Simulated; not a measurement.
# Calculated records

```
! title: Ir wire along [100], 12 atoms a period: bands along the axis
! method: DFT PBE, plane waves, PAW; relaxation of a wire's period; PAW set soft_1 (and 1 further level or step)
! program: unnamed code
! settings of one run: cutoff 420 eV, 1×1×21 k-mesh, Fermi-Dirac occupations, smearing width 0.05 eV, PAW set soft 1
! cost: 2 runs, 2.4 min in all on 4 threads of Intel Xeon Platinum 8488C (Sapphire Rapids), shared host (the runs of this entry)
! notes: Values taken over the cell’s volume include its vacuum. Spin-orbit coupling is left out. Spin-orbit coupling is left out, which matters for the bands of heavy atoms.
! cell length, PBE: 3.784 Å
! ballistic conductance by band crossings, a lower bound, PBE: 11 G₀
CELL_PARAMETERS angstrom
12.60500 0.00000 0.00000
0.00000 12.60500 0.00000
0.00000 0.00000 3.78367
ATOMIC_POSITIONS crystal
Ir 0.27849 0.56987 0.00000
Ir 0.41937 0.41937 0.00000
Ir 0.43013 0.72151 0.00000
Ir 0.56987 0.27849 0.00000
Ir 0.58063 0.58063 0.00000
Ir 0.72151 0.43013 0.00000
Ir 0.27849 0.43013 0.50000
Ir 0.43013 0.27849 0.50000
Ir 0.41937 0.58063 0.50000
Ir 0.58063 0.41937 0.50000
Ir 0.56987 0.72151 0.50000
Ir 0.72151 0.56987 0.50000
```

[Logs are printed without paths, hosts, clocks, repeated set-up lines and the standing remarks that a program may print on its own settings, such as how far it seeks lower states.]

[Hosts, paths, dates, database ids (printed as entryN), source tags and the programs' standing remarks are cut or masked in the printed files.]
